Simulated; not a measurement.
```
! title: The 3-layer 1T-ZrS2 (AA) between two gates
! method: plane-wave DFT, PBE-D3(BJ), built-in PAW (set soft_1); PAW set soft_1 (and 2 further levels or steps)
! program: unnamed code
! settings of one run: cutoff 420 eV, 24×24×1 k-mesh, Fermi-Dirac occupations, smearing width 0.02585 eV, 3 layers, stack 3-layer 1T-ZrS2 (AA), gates two, opposite, displacement field 0, PAW set soft 1, distance from the layer to a gate 5 Å
! cost: 9 runs, 26 min in all on 4 threads of Arm Neoverse V2, shared host (the runs of this entry)
! notes: The program’s warnings: xc potential rough in thin density. Spin-orbit coupling is left out.
! gap with uncharged gates: 0.973 eV
! electrostatic distance between the gates: 10.00 Å
! geometric distance between the gates: 24.4 Å
! gap at 3.62 V/nm: 0.440 eV
CELL_PARAMETERS angstrom
3.63959 0.00000 0.00000
-1.81979 3.15198 0.00000
0.00000 0.00000 59.88398
ATOMIC_POSITIONS crystal
S 0.66667 0.33333 0.37990
Zr 0.00000 0.00000 0.40432
S 0.33333 0.66667 0.42870
S 0.66667 0.33333 0.47564
Zr 0.00000 0.00000 0.50000
S 0.33333 0.66667 0.52436
S 0.66667 0.33333 0.57130
Zr 0.00000 0.00000 0.59568
S 0.33333 0.66667 0.62010
```

[Logs are printed without paths, hosts, clocks, repeated set-up lines and the standing remarks that a program may print on its own settings, such as how far it seeks lower states.]

[Hosts, paths, dates, database ids (printed as entryN), source tags and the programs' standing remarks are cut or masked in the printed files.]

[Maps of the electrostatic potential energy from the program leave out the sawtooth potential of an applied field or a dipole correction, so their vacuum need not be flat; planar profiles and work functions include it.]
